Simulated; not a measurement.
# 1T-MnBr2 monolayer in a perpendicular field, part 3 of 3

Aim: how the 1T-MnBr2 monolayer screens a field along its normal, and what the field does to its bands. A positive field points along +c.

Plane-wave DFT, PBE-D3(BJ), built-in PAW (set soft_1); PAW set soft_1.

So far, gap along the path (eV): step 3 (single point, field 0) 1.46.

## 4. Single point, field 0.1 V/Å

File input.yaml:

```yaml
crystal:
  lattice:
    - [3.8207676847, 0.0, 0.0]
    - [-1.9103838424, 3.3088818769, 0.0]
    - [0.0, 0.0, 21.0519593827]
  atoms:
    - { symbol: Br, position: [0.6666666667, 0.3333333333, 0.4275136502], spin: 0.11 }
    - { symbol: Mn, position: [0.0, 0.0, 0.5], spin: 4.41 }
    - { symbol: Br, position: [0.3333333333, 0.6666666667, 0.5724863498], spin: 0.11 }
magnetization:
  spin_polarized: true
kpoints:
  mp_grid: { grid: [18, 18, 1] }
  band_path:
    path: [[0, 0, 0], [0.5, 0, 0], [0.33333333, 0.33333333, 0], [0, 0, 0]]
    npoints: 16
hamiltonian:
  xc: pbe
  dispersion: d3bj
  pseudopotentials: { kind: paw, paw: { folder: soft_1 } }
scf:
  occupations: { method: fermi_dirac, width: 0.02585 }
  convergence: { dr2_threshold: 1.0e-10 }
efield:
  axis: 3
  dipole_correction: true
  ramp_position: 0.9287
  ramp_width: 0.1425
  amplitude: 0.1
output:
  write_potential: true
  write_density: true
  volumetric_format: npy
```

Run with:

```bash
> dft run input.yaml --threads 2 --pin off --max-ram 3072MiB --backend cpu --events-out ev --progress --plain --runs-dir out
```

Numbers of over 12 decimals in the logs are rounded to 6 here.

Output:

```text
[...]
Crystal: 3 atoms, lattice volume = 266.149 Å³
Basis set: ecut = 420 eV, 5195 PW (Γ)
Bands: 21, of which v1, the nominal top of the filled ones, is band 15 counted from 1 (14 counted from 0)
Symmetry: 6 space group operations
k-points: 37 of 324 (time reversal used)
[...]
Starting moments: Σ|m| = 4.63 μB on 3 of 3 sites
[...]
k-point 1 ↑: bands = [... 11 lower, -4.6787, -4.6346, -4.1300, -4.1230, -2.7142, -2.6374, 0.7569, 2.1278, ... 2 higher]
  k-point 2 ↑: bands = [... 11 lower, -4.7436, -4.6002, -4.1310, -4.1062, -2.9376, -2.6779, 1.0763, 2.4854, ... 2 higher]
  k-point 36 ↓: bands = [... 11 lower, -5.0346, -0.5566, -0.3996, -0.3984, 0.1853, 0.1886, 3.3844, 4.6631, ... 2 higher]
[key lines of the parts left out:]
SCF converged after 15 iterations
Magnetization: 5.0000 μB (17.0000 up, 12.0000 down)
Free energy (F): -9468.236020 eV
Fermi energy:    -1.895295 eV
Dipole field:    D = 0.021955 V/Å  (p = 0.032292 e·Å, saw-weighted, corrected)
```

Elapsed: 44 s, on 2 threads of Arm Neoverse V1, shared host; peak memory 0.75 GiB.

The dipole is 0.0323 e·Å, and the gap 1.463 eV.

## 5. Atoms held, field -0.1 V/Å

Changes to input.yaml since step 4:

```diff
@@ -28,3 +28,3 @@
   ramp_width: 0.1425
-  amplitude: 0.1
+  amplitude: -0.1
 output:
```

Output:

```text
[...]
Crystal: 3 atoms, lattice volume = 266.149 Å³
Basis set: ecut = 420 eV, 5195 PW (Γ)
Bands: 21, of which v1, the nominal top of the filled ones, is band 15 counted from 1 (14 counted from 0)
Symmetry: 6 space group operations
k-points: 37 of 324 (time reversal used)
[...]
Starting moments: Σ|m| = 4.63 μB on 3 of 3 sites
[...]
k-point 1 ↑: bands = [... 11 lower, -4.6788, -4.6348, -4.1302, -4.1232, -2.7144, -2.6376, 0.7567, 2.1276, ... 2 higher]
  k-point 2 ↑: bands = [... 11 lower, -4.7438, -4.6004, -4.1312, -4.1064, -2.9378, -2.6781, 1.0761, 2.4852, ... 2 higher]
  k-point 36 ↓: bands = [... 11 lower, -5.0348, -0.5568, -0.3997, -0.3985, 0.1852, 0.1884, 3.3843, 4.6629, ... 2 higher]
[key lines of the parts left out:]
SCF converged after 15 iterations
Magnetization: 5.0000 μB (17.0000 up, 12.0000 down)
Free energy (F): -9468.236020 eV
Fermi energy:    -1.895459 eV
Dipole field:    D = -0.021955 V/Å  (p = -0.032292 e·Å, saw-weighted, corrected)
```

Wall time 44 s (2 threads); peak memory 0.75 GiB.

The dipole is -0.0323 e·Å, and the gap 1.463 eV.

## 6. Response, atoms held

This step: plane-wave DFT, PBE-D3(BJ), built-in PAW (set soft_1); response to a field along the normal, atoms held; PAW set soft_1.

The dipoles give the slope, and the difference of two potentials shows where the field is screened.

This step gave:

```yaml
equivalent_conductor_thickness_p_eps_0ae: 4.622 Å
distance_between_the_outer_atoms: 3.052 Å
```

The dipole of the cell by applied field:

```
applied field (V/Å)  dipole of the cell (e·Å)
            -0.1000                   -0.0323
             0.0000                    2.3e-7
             0.1000                    0.0323
```

The total moment stays at 5 μB for applied field from -0.1 to 0.1 V/Å.

Local field over the applied field, running mean. From the potentials at -0.1 and 0.1 V/Å; running mean over 2.5 Å. Table of local field over applied field by z:

```
z (Å)  local field over applied field
  4.5                           0.999
  5.0                           0.998
  5.5                           0.992
  6.0                           0.976
  6.5                           0.931
  7.0                           0.835
  7.5                           0.687
  8.0                           0.517
  8.5                           0.352
  9.0                           0.230
  9.5                           0.172
 10.0                           0.157
 10.5                           0.151
 11.0                           0.156
 11.5                           0.170
 12.0                           0.220
 12.5                           0.337
 13.0                           0.499
 13.5                           0.670
 14.0                           0.822
 14.5                           0.924
 15.0                           0.973
 15.5                           0.991
 16.0                           0.997
 16.5                           0.999
```

Electrons, planar mean, per unit field. Induced electron density against z:

z (Å), induced electron density (e/Å³ per V/Å) and a bar from the least value:
```
      4.5    0.00000 ###############
      5.0    0.00001 ###############
      5.5    0.00003 ###############
      6.0    0.00011 ################
      6.5    0.00033 ################
      7.0    0.00091 ###################
      7.5    0.00221 ########################
      8.0    0.00354 ##############################
      8.5    0.00211 ########################
      9.0    0.00080 ##################
      9.5   -0.00017 ##############
     10.0   -0.00126 ##########
     10.5   -0.00008 ###############
     11.0    0.00123 ####################
     11.5    0.00035 #################
     12.0   -0.00075 ############
     12.5   -0.00188 #######
     13.0   -0.00357 
     13.5   -0.00239 #####
     14.0   -0.00101 ###########
     14.5   -0.00036 ##############
     15.0   -0.00012 ###############
     15.5   -0.00004 ###############
     16.0   -0.00001 ###############
     16.5    0.00000 ###############
```

By hand: between -0.1 and 0.1 V/Å the dipole changes by 0.06458 e·Å, a slope of 0.3229 e·Å²/V. A perfect conductor of thickness t has p = ε₀AEt, so t = 180.95 × 0.3229 / 12.642 = 4.62 Å (e/ε₀ = 180.95 V·Å, A in Å²).

The induced dipole is that of a conductor 4.62 Å thick.

## 7. Summary of results

| Quantity | Value |
| --- | --- |
| gap without field | 1.46 eV |
| ionisation energy, upper face | 5.89 eV |
| electron affinity, upper face | 4.43 eV |
| equivalent conductor thickness, atoms held | 4.62 Å |

**Reading.** The induced dipole equals that of a perfect conductor 4.62 Å thick, while the outer atoms lie 3.05 Å apart; an out-of-plane ε follows only once a thickness t is chosen, by 1 − 1/ε = 4.62 Å / t. The gap stays within 0.01 eV of 1.46 eV over the fields run, up to 0.1 V/Å in size. Semilocal functionals give gaps that are too small, and excitons are not included. The magnetic order is the one reached from the typed start; other orders were not compared. Spin-orbit coupling is left out.

[Logs are printed without paths, hosts, clocks, repeated set-up lines and the standing remarks that a program may print on its own settings, such as how far it seeks lower states.]

[Hosts, paths, dates, database ids (printed as entryN), source tags and the programs' standing remarks are cut or masked in the printed files.]

[Maps of the electrostatic potential energy from the program leave out the sawtooth potential of an applied field or a dipole correction, so their vacuum need not be flat; planar profiles and work functions include it.]
